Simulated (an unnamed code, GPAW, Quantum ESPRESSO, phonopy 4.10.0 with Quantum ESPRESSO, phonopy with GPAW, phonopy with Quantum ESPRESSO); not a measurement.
**NaSnI3 (Pm-3m): modes at Γ in several programs**

Wanted: relaxed cell and Γ modes of NaSnI3 (Pm-3m), from more than one program.

Calculated with Quantum ESPRESSO 7.5; DFT PBE, plane waves, GBRV ultrasoft pseudopotentials (first level).

The structure was built from a prototype and need not be the compound's stable phase.

**1. Set-up**

It takes space group Pm-3m (No. 221, cubic). Conventional cell: a = 6.468 Å, b = 6.468 Å, c = 6.468 Å, α = 90.00°, β = 90.00°, γ = 90.00°. Nearest to Na lie 12 I at 4.57 Å. Sn has 6 I at 3.23 Å nearest. Nearest to I lie 2 Sn at 3.23 Å. Farther neighbours and most contacts between anions are not listed.

**2. A first look**

A cheap run with smearing and empty bands tells whether the crystal has a gap, which sets the smearing width and the k meshes later on.

This step: DFT PBE, scalar-relativistic, plane waves, PAW; PAW set soft_1 (unnamed code).

input.yaml

```yaml
crystal:
  lattice:
    - [6.468, 0.0, 0.0]
    - [0.0, 6.468, 0.0]
    - [0.0, 0.0, 6.468]
  atoms:
    - { symbol: Na, position: [0.0, 0.0, 0.0] }
    - { symbol: Sn, position: [0.5, 0.5, 0.5] }
    - { symbol: I, position: [0.5, 0.5, 0.0] }
    - { symbol: I, position: [0.5, 0.0, 0.5] }
    - { symbol: I, position: [0.0, 0.5, 0.5] }
kpoints:
  mp_grid: { grid: [4, 4, 4] }
hamiltonian:
  xc: pbe
  pseudopotentials: { kind: paw, paw: { folder: soft_1 } }
scf:
  occupations: { method: gaussian, width: 0.1 }
output:
  forces: true
  stress: true
  eigenvalues: true
```

The run is started by

```
$ dft run input.yaml --threads 4 --pin off --max-ram 9216MiB --backend cpu --events-out ev --progress --plain --runs-dir out
```

Numbers of over 12 decimals in the logs are rounded to 6 here.

Output:

```text
Engine: dft, aarch64-unknown-linux-gnu
Pseudopotentials: kind: paw
Pseudopotential: Na, paw, valence charge 9, recommended cutoff 420 eV (normal), soft_1/Na.paw
Pseudopotential: Sn, paw, valence charge 14, recommended cutoff 420 eV (normal), soft_1/Sn.paw
Pseudopotential: I, paw, valence charge 17, recommended cutoff 420 eV (normal), soft_1/I.paw
Functional definition: PBE
  parameter kappa = 0.804
  parameter beta = 0.066725
  exchange = pbe_x(kappa = kappa, mu = beta*pi^2/3)
  correlation = pbe_c(beta = beta)
Crystal: 5 atoms, lattice volume = 270.589 Å³
Basis set: ecut = 420 eV, 5257 PW (Γ), exchange–correlation on 90×90×90 points (8 copies of the dense FFT grid, shifted against one another)
Bands: 45, of which v1, the nominal top of the filled ones, is band 37 counted from 1 (36 counted from 0)
Symmetry: 48 space group operations
Space group: Pm-3m (ITA 221), of the structure as read, at distance tolerance 6.5e-5 Å
[...]
--- Forces (eV/Å), atoms counted from 1 ---
  atom   1  Na    -0.00000000    -0.00000000     0.00000000
  atom   2  Sn    -0.00000000     0.00000000    -0.00000000
  atom   3  I      0.00000000     0.00000000    -0.00000000
  atom   4  I      0.00000000    -0.00000000    -0.00000000
  atom   5  I      0.00000000     0.00000000    -0.00000000
  max |Σ_I F_I| component: 1.56e-28 eV/Å
--- Stress (GPa, compression-positive) ---
       -1.297439       0.000000       0.000000
        0.000000      -1.297439       0.000000
        0.000000       0.000000      -1.297439
  P = ⅓ Tr σ = -1.2974 GPa (-12.974 kbar)
--- Band table (eV; the first three rows and the last of 10) ---
  k-point 0: bands = [... 33 lower, 1.0970, 1.1413, 1.1413, 1.1413, 4.0336, 7.1124, 7.1124, 7.1124, ... 3 higher]
  k-point 1: bands = [... 33 lower, 1.0495, 1.1166, 1.1285, 1.1285, 4.4216, 5.5916, 6.9146, 6.9175, ... 3 higher]
  k-point 2: bands = [... 33 lower, 1.0037, 1.1328, 1.1328, 1.4852, 4.0404, 5.0534, 6.1423, 6.8781, ... 3 higher]
  k-point 9: bands = [... 33 lower, 1.5619, 1.5619, 1.5619, 2.6550, 3.4562, 3.4562, 3.4562, 4.4398, ... 3 higher]
[key lines of the parts left out:]
SCF converged after 8 iterations
Free energy (F): -30052.760279 eV
Fermi energy:    3.048949 eV
```

Run time: 3.9 s. Hardware: 4 threads of Arm Neoverse V1, shared host; peak memory 0.62 GiB; 11 s of CPU time.

Numbers from this step:

```
pressure          : -1.297 GPa
gap on the k-mesh : 0.8011 eV
volume per atom   : 54.12 Å³
```

A gap of 0.80 eV opens on this mesh, so the crystal is taken as an insulator; the start stands at -1.3 GPa.

**3. Relaxing the cell, Quantum ESPRESSO PBE**

A level has its own equilibrium cell, which is sought here; levels that aren't relaxed below take the first one's cell. Plane waves with GBRV ultrasoft potentials: the basis doesn't move with the atoms and converges with the cutoff.

This step: DFT PBE, plane waves, GBRV ultrasoft pseudopotentials (Quantum ESPRESSO 7.5).

relax.py

```python
import os
import numpy as np
from ase.io import read, write
from ase.calculators.espresso import Espresso, EspressoProfile
from ase.constraints import FixSymmetry
from ase.optimize import BFGS
from ase.filters import FrechetCellFilter

def calculator(label):
    return Espresso(profile=EspressoProfile(command='mpirun -n 4 pw.x -nk 4', pseudo_dir=os.path.abspath('pseudo')), directory=label,
                    pseudopotentials={'Na': 'Na.upf', 'Sn': 'Sn.upf', 'I': 'I.upf'}, kpts=(4, 4, 4),
                    input_data=dict(ecutwfc=61.0, ecutrho=366.0, occupations='smearing', smearing='gaussian', degauss=0.002, conv_thr=1e-10,
                                    mixing_beta=0.7, electron_maxstep=200, tprnfor=True, tstress=True))

atoms = read('POSCAR')
atoms.set_constraint(FixSymmetry(atoms, symprec=1e-3))
atoms.calc = calculator('relax')
opt = BFGS(FrechetCellFilter(atoms), trajectory='relax.traj')
if not opt.run(fmax=0.002, steps=80):
    raise RuntimeError('relaxation not converged')
print('cell', atoms.cell.cellpar().round(4), 'volume per atom', round(atoms.get_volume() / len(atoms), 4))
```

POSCAR

```
Na Sn I 
 1.0000000000000000
     6.4680000000000000    0.0000000000000000    0.0000000000000000
     0.0000000000000000    6.4680000000000000    0.0000000000000000
     0.0000000000000000    0.0000000000000000    6.4680000000000000
 Na  Sn  I  
   1   1   3
Direct
  0.0000000000000000  0.0000000000000000  0.0000000000000000
  0.5000000000000000  0.5000000000000000  0.5000000000000000
  0.5000000000000000  0.5000000000000000  0.0000000000000000
  0.5000000000000000  0.0000000000000000  0.5000000000000000
  0.0000000000000000  0.5000000000000000  0.5000000000000000
```

The run is started by

```
$ python relax.py
```

Output:

```text
[clock times left out]
Step          Energy          fmax
BFGS:    0    -6146.636722        0.441136
BFGS:    1    -6146.644882        0.427591
BFGS:    2    -6146.756221        0.077188
BFGS:    3    -6146.759369        0.010648
BFGS:    4    -6146.759432        0.000312
cell [ 6.2412  6.2412  6.2412 90.     90.     90.    ] volume per atom 48.6211
```

The steps of the relaxation:

| step | energy less that of the first step (eV) | volume (Å³) |
| --- | --- | --- |
| 1 | 0.0000 | 270.59 |
| 2 | -0.0082 | 269.57 |
| 3 | -0.1195 | 239.24 |
| 4 | -0.1226 | 243.64 |
| 5 | -0.1227 | 243.11 |

| conventional cell, symmetrised | before | after | change |
| --- | --- | --- | --- |
| a (Å) | 6.468 | 6.241 | -3.5 % |
| b (Å) | 6.468 | 6.241 | -3.5 % |
| c (Å) | 6.468 | 6.241 | -3.5 % |
| volume (Å³/atom) | 54.12 | 48.62 | -10.2 % |

Final coordinates:

```
Na Sn I
1.0
     6.24116    0.00000    0.00000
     0.00000    6.24116    0.00000
     0.00000    0.00000    6.24116
Na Sn I
1 1 3
Direct
  0.00000 0.00000 0.00000
  0.50000 0.50000 0.50000
  0.50000 0.50000 0.00000
  0.50000 0.00000 0.50000
  0.00000 0.50000 0.50000
```

Worked out from the results:

```yaml
volume_per_atom: 48.62 Å³
```

The cutoff is raised for this step, since the stress converges more slowly than the forces and a low one would shrink the cell.

**4. Forces on displaced atoms, Quantum ESPRESSO PBE (own cell)**

At the zone centre all cells move alike, so single atoms of the unit cell are moved, by 0.01 Å along the few directions that symmetry leaves unlike.

forces.py

```python
import os
import numpy as np
from ase.io import read, write
from ase.calculators.espresso import Espresso, EspressoProfile
from glob import glob

def calculator(label):
    return Espresso(profile=EspressoProfile(command='mpirun -n 4 pw.x -nk 4', pseudo_dir=os.path.abspath('pseudo')), directory=label,
                    pseudopotentials={'Na': 'Na.upf', 'Sn': 'Sn.upf', 'I': 'I.upf'}, kpts=(4, 4, 4),
                    input_data=dict(ecutwfc=45.0, ecutrho=270.0, occupations='smearing', smearing='gaussian', degauss=0.002, conv_thr=1e-10,
                                    mixing_beta=0.7, electron_maxstep=200, tprnfor=True, tstress=False))

forces = []
for name in sorted(glob('POSCAR-*')):
    atoms = read(name, format='vasp')
    atoms.calc = calculator(name.replace('POSCAR', 'disp'))
    forces.append(atoms.get_forces())
    print(name, 'energy', round(atoms.get_potential_energy(), 6), 'eV  largest force', round(float(abs(forces[-1]).max()), 5), 'eV/A', flush=True)
np.save('forces.npy', np.array(forces))
```

POSCAR

```
Na Sn I 
 1.0000000000000000
     6.2411553999999958    0.0000000000000000    0.0000000000000000
     0.0000000000000000    6.2411553999999958    0.0000000000000000
     0.0000000000000000    0.0000000000000000    6.2411553999999958
 Na  Sn  I  
   1   1   3
Direct
  0.0000000000000000  0.0000000000000000  0.0000000000000000
  0.4999999999999999  0.4999999999999999  0.4999999999999999
  0.4999999999999999  0.4999999999999999  0.0000000000000000
  0.4999999999999999  0.0000000000000000  0.4999999999999999
  0.0000000000000000  0.4999999999999999  0.4999999999999999
```

displace.py

```python
import phonopy
from phonopy.interface.calculator import read_crystal_structure, write_supercells_with_displacements

cell, info = read_crystal_structure('POSCAR', interface_mode='vasp')
ph = phonopy.Phonopy(cell, supercell_matrix=[1, 1, 1], primitive_matrix='P')
ph.generate_displacements(distance=0.01)
write_supercells_with_displacements('vasp', ph.supercell, ph.supercells_with_displacements)
ph.save('phonopy_disp.yaml')
print(len(ph.supercells_with_displacements), 'displaced supercells of', len(ph.supercell), 'atoms')
```

The run is started by

```
$ python displace.py
$ python forces.py
```

Output:

```text
POSCAR-001 energy -6146.640106 eV  largest force 0.00468 eV/A
POSCAR-002 energy -6146.640079 eV  largest force 0.00179 eV/A
POSCAR-003 energy -6146.640075 eV  largest force 0.00389 eV/A
```

The largest force components lie between 0.0018 and 0.0047 eV/Å; forces this small want a tight SCF. The forces are taken at 45 Ry, well under the cutoff of the relaxation, so they carry a larger basis error.

**5. Force constants by phonopy, Quantum ESPRESSO PBE (own cell)**

Forces over shifts give the constants, symmetry fills in the rest, and the drift of the forces is removed so that the acoustic modes vanish at Γ.

phonons.py

```python
import numpy as np
import phonopy

ph = phonopy.load('phonopy_disp.yaml', produce_fc=False, is_nac=False)
f = np.load('forces.npy')
ph.forces = f - f.mean(axis=1, keepdims=True)
ph.produce_force_constants()
ph.symmetrize_force_constants()
ph.run_qpoints([[0, 0, 0]])
print('THz', np.round(ph.qpoints.frequencies[0], 3))
ph.set_irreps([0, 0, 0], degeneracy_tolerance=0.05)
ph.show_irreps()
```

The run is started by

```
$ python phonons.py
```

Output:

```text
THz [-2.365 -2.365 -2.365 -0.778 -0.778 -0.778 -0.057 -0.057 -0.057 -0.
  0.     0.     1.182  1.182  1.182]

-------------------------------
  Irreducible representations
-------------------------------
q-point: [0. 0. 0.]
Point group: m-3m
Point group at q-point: m-3m

Original rotation matrices:

     1         2         3         4         5         6
 --------  --------  --------  --------  --------  --------
  1  0  0  -1  0  0   0 -1  0   0  1  0  -1  0  0   1  0  0
  0  1  0   0 -1  0   1  0  0  -1  0  0   0 -1  0   0  1  0
  0  0  1   0  0 -1   0  0  1   0  0 -1   0  0  1   0  0 -1

     7         8         9        10        11        12
 --------  --------  --------  --------  --------  --------
  0  1  0   0 -1  0   1  0  0  -1  0  0   0 -1  0   0  1  0
 -1  0  0   1  0  0   0 -1  0   0  1  0  -1  0  0   1  0  0
  0  0  1   0  0 -1   0  0 -1   0  0  1   0  0 -1   0  0  1

    13        14        15        16        17        18
 --------  --------  --------  --------  --------  --------
 -1  0  0   1  0  0   0  1  0   0 -1  0   0  0  1   0  0 -1
  0  1  0   0 -1  0   1  0  0  -1  0  0   1  0  0  -1  0  0
  0  0 -1   0  0  1   0  0 -1   0  0  1   0  1  0   0 -1  0

    19        20        21        22        23        24
 --------  --------  --------  --------  --------  --------
  0  0  1   0  0 -1   0  0  1   0  0 -1   0  0  1   0  0 -1
  0 -1  0   0  1  0  -1  0  0   1  0  0   0  1  0   0 -1  0
  1  0  0  -1  0  0   0 -1  0   0  1  0  -1  0  0   1  0  0

    25        26        27        28        29        30
 --------  --------  --------  --------  --------  --------
  0  0 -1   0  0  1   0  0 -1   0  0  1   0  0 -1   0  0  1
  1  0  0  -1  0  0   0 -1  0   0  1  0  -1  0  0   1  0  0
  0 -1  0   0  1  0  -1  0  0   1  0  0   0  1  0   0 -1  0

    31        32        33        34        35        36
 --------  --------  --------  --------  --------  --------
  0  0 -1   0  0  1   0  1  0   0 -1  0   1  0  0  -1  0  0
[...]
37        38        39        40        41        42
 --------  --------  --------  --------  --------  --------
[...]
43        44        45        46        47        48
 --------  --------  --------  --------  --------  --------
[...]
Transformation matrix:

 1.000  0.000  0.000
 0.000  1.000  0.000
 0.000  0.000  1.000

Rotation matrices after transformation matrix:

     E         i        C4        S4       C4^2       sgh
 --------  --------  --------  --------  --------  --------
[...]
C4        S4       C4^2       sgh       C2        sgd
 --------  --------  --------  --------  --------  --------
[...]
C4^2       sgh       C2        sgd       C3        S6
 --------  --------  --------  --------  --------  --------
[...]
C2        sgd       C3        S6        C4        S4
 --------  --------  --------  --------  --------  --------
[...]
C3        S6        C2        sgd       C3        S6
 --------  --------  --------  --------  --------  --------
[...]
C4        S4        C3        S6        C4        S4
 --------  --------  --------  --------  --------  --------
[...]
0  1  0   0 -1  0   0  0  1   0  0 -1   0  0  1   0  0 -1
  1  0  0  -1  0  0   1  0  0  -1  0  0   0 -1  0   0  1  0

    C3        S6        C2        sgd       C3        S6
 --------  --------  --------  --------  --------  --------
  0 -1  0   0  1  0  -1  0  0   1  0  0   0 -1  0   0  1  0
  0  0  1   0  0 -1   0  0  1   0  0 -1   0  0 -1   0  0  1
 -1  0  0   1  0  0   0  1  0   0 -1  0   1  0  0  -1  0  0

    C2        sgd       C3        S6        C4        S4
 --------  --------  --------  --------  --------  --------
 -1  0  0   1  0  0   0  1  0   0 -1  0   1  0  0  -1  0  0
  0  0 -1   0  0  1   0  0 -1   0  0  1   0  0 -1   0  0  1
  0 -1  0   0  1  0  -1  0  0   1  0  0   0  1  0   0 -1  0

Character table:

  1 (  -2.365): T1u
    ( 3,   0.0) ( 3, 180.0) ( 1,   0.0) ( 1, 180.0) ( 1, 180.0) ( 1,   0.0)
    ( 1,   0.0) ( 1, 180.0) ( 1, 180.0) ( 1,   0.0) ( 1, 180.0) ( 1,   0.0)
    ( 1, 180.0) ( 1,   0.0) ( 1, 180.0) ( 1,   0.0) ( 0,   0.0) ( 0,   0.0)
    ( 1, 180.0) ( 1,   0.0) ( 0,   0.0) ( 0,   0.0) ( 1,   0.0) ( 1, 180.0)
    ( 0,   0.0) ( 0,   0.0) ( 1, 180.0) ( 1,   0.0) ( 0,   0.0) ( 0,   0.0)
    ( 1,   0.0) ( 1, 180.0) ( 0,   0.0) ( 0,   0.0) ( 1,   0.0) ( 1, 180.0)
    ( 0,   0.0) ( 0,   0.0) ( 1, 180.0) ( 1,   0.0) ( 0,   0.0) ( 0,   0.0)
    ( 1, 180.0) ( 1,   0.0) ( 0,   0.0) ( 0,   0.0) ( 1,   0.0) ( 1, 180.0)

  4 (  -0.778): T2u
    ( 3,   0.0) ( 3, 180.0) ( 1, 180.0) ( 1,   0.0) ( 1, 180.0) ( 1,   0.0)
    ( 1, 180.0) ( 1,   0.0) ( 1, 180.0) ( 1,   0.0) ( 1,   0.0) ( 1, 180.0)
    ( 1, 180.0) ( 1,   0.0) ( 1,   0.0) ( 1, 180.0) ( 0,   0.0) ( 0,   0.0)
    ( 1,   0.0) ( 1, 180.0) ( 0,   0.0) ( 0,   0.0) ( 1, 180.0) ( 1,   0.0)
    ( 0,   0.0) ( 0,   0.0) ( 1,   0.0) ( 1, 180.0) ( 0,   0.0) ( 0,   0.0)
    ( 1, 180.0) ( 1,   0.0) ( 0,   0.0) ( 0,   0.0) ( 1, 180.0) ( 1,   0.0)
    ( 0,   0.0) ( 0,   0.0) ( 1,   0.0) ( 1, 180.0) ( 0,   0.0) ( 0,   0.0)
    ( 1,   0.0) ( 1, 180.0) ( 0,   0.0) ( 0,   0.0) ( 1, 180.0) ( 1,   0.0)

  7 (  -0.057): T1u
[...]
10 (  -0.000): T1u
[...]
13 (   1.182): T1u
    ( 3,   0.0) ( 3, 180.0) ( 1,   0.0) ( 1, 180.0) ( 1, 180.0) ( 1,   0.0)
    ( 1,   0.0) ( 1, 180.0) ( 1, 180.0) ( 1,   0.0) ( 1, 180.0) ( 1,   0.0)
    ( 1, 180.0) ( 1,   0.0) ( 1, 180.0) ( 1,   0.0) ( 0,   0.0) ( 0,   0.0)
    ( 1, 180.0) ( 1,   0.0) ( 0,   0.0) ( 0,   0.0) ( 1,   0.0) ( 1, 180.0)
    ( 0,   0.0) ( 0,   0.0) ( 1, 180.0) ( 1,   0.0) ( 0,   0.0) ( 0,   0.0)
    ( 1,   0.0) ( 1, 180.0) ( 0,   0.0) ( 0,   0.0) ( 1,   0.0) ( 1, 180.0)
    ( 0,   0.0) ( 0,   0.0) ( 1, 180.0) ( 1,   0.0) ( 0,   0.0) ( 0,   0.0)
    ( 1, 180.0) ( 1,   0.0) ( 0,   0.0) ( 0,   0.0) ( 1,   0.0) ( 1, 180.0)
```

Worked out from the results:

```
highest optical zone-centre mode (no LO-TO term) : 39.42 cm⁻¹
lowest optical zone-centre mode                  : -78.9 cm⁻¹
```

No LO-TO term; unit eigenvectors of the mass-weighted matrix. The modes at Γ (shares of kinetic energy by element, %) (negative means imaginary):

| mode | frequency (cm⁻¹) | symmetry | Na % | Sn % | I % |
| --- | --- | --- | --- | --- | --- |
| 1 | -78.9 | T1u | 89 | 0 | 11 |
| 2 | -78.9 | T1u | 89 | 0 | 11 |
| 3 | -78.9 | T1u | 89 | 0 | 11 |
| 4 | -25.9 | T2u | 0 | 0 | 100 |
| 5 | -25.9 | T2u | 0 | 0 | 100 |
| 6 | -25.9 | T2u | 0 | 0 | 100 |
| 7 | -1.9 | T1u | 5 | 68 | 26 |
| 8 | -1.9 | T1u | 5 | 68 | 26 |
| 9 | -1.9 | T1u | 5 | 68 | 26 |
| 10 | 0.0 | T1u | 4 | 23 | 73 |
| 11 | 0.0 | T1u | 4 | 23 | 73 |
| 12 | 0.0 | T1u | 4 | 23 | 73 |
| 13 | 39.4 | T1u | 1 | 9 | 90 |
| 14 | 39.4 | T1u | 1 | 9 | 90 |
| 15 | 39.4 | T1u | 1 | 9 | 90 |

Displacements in mode 1 (-78.9 cm⁻¹), the largest set to 1:
```
Na1  0.00  0.00  1.00
Sn2  0.00  0.00  0.03
I3   0.00  0.00  0.00
I4   0.00  0.00 -0.10
I5   0.00  0.00 -0.10
```

Displacements in mode 14 (39.4 cm⁻¹), the largest set to 1:
```
Na1  0.00  0.07 -0.32
Sn2  0.00  0.07 -0.35
I3   0.00  0.07  1.00
I4   0.00 -0.22 -0.31
I5  -0.01  0.07 -0.31
```

The lowest optical mode at Γ is imaginary, 79i cm⁻¹.

**6. Displaced cells, GPAW PBE szp(dzp)**

Atomic orbitals (szp(dzp)) on a grid make a smaller and less complete basis than plane waves.

This step: DFT PBE, scalar-relativistic, numerical atomic orbitals (szp(dzp)), GPAW PAW setups (GPAW 26.7.0).

forces.py

```python
import os
import numpy as np
from ase.io import read, write
from gpaw import GPAW, FermiDirac
from glob import glob
from ase.parallel import parprint, world

def calculator(label):
    return GPAW(mode='lcao', basis='szp(dzp)', h=0.14, xc='PBE', kpts={'size': (4, 4, 4), 'gamma': True},
                occupations=FermiDirac(0.01), convergence={'density': 1e-7}, maxiter=200, txt=label + '.txt')

forces = []
for name in sorted(glob('POSCAR-*')):
    atoms = read(name, format='vasp')
    atoms.calc = calculator(name.replace('POSCAR', 'disp'))
    forces.append(atoms.get_forces())
    parprint(name, 'energy', round(atoms.get_potential_energy(), 6), 'eV  largest force', round(float(abs(forces[-1]).max()), 5), 'eV/A', flush=True)
if world.rank == 0:
    np.save('forces.npy', np.array(forces))
```

POSCAR is that of step 4.

displace.py is that of step 4.

The run is started by

```
$ python displace.py
$ mpirun -n 4 gpaw python forces.py
```

Output:

```text
POSCAR-001 energy -11.28421 eV  largest force 0.00596 eV/A
POSCAR-002 energy -11.284134 eV  largest force 0.00903 eV/A
POSCAR-003 energy -11.284208 eV  largest force 0.00923 eV/A
```

Numbers from this step:

| Item | Value |
| --- | --- |
| net force left over, by displaced cell | 7.60e-4, 0.00376, 0.00615 eV/Å |

The largest force components lie between 0.0060 and 0.0092 eV/Å. The forces don't sum to zero: up to 0.0062 eV/Å is left over, a ripple of the grid that the frequencies inherit.

[end of part 1 of 2]

[Host names and launcher messages were left out of these logs when they were recorded.]

[Logs are printed without paths, hosts, clocks, repeated set-up lines and the standing remarks that a program may print on its own settings, such as how far it seeks lower states.]

[Hosts, paths, dates, database ids (printed as entryN), source tags and the programs' standing remarks are cut or masked in the printed files.]
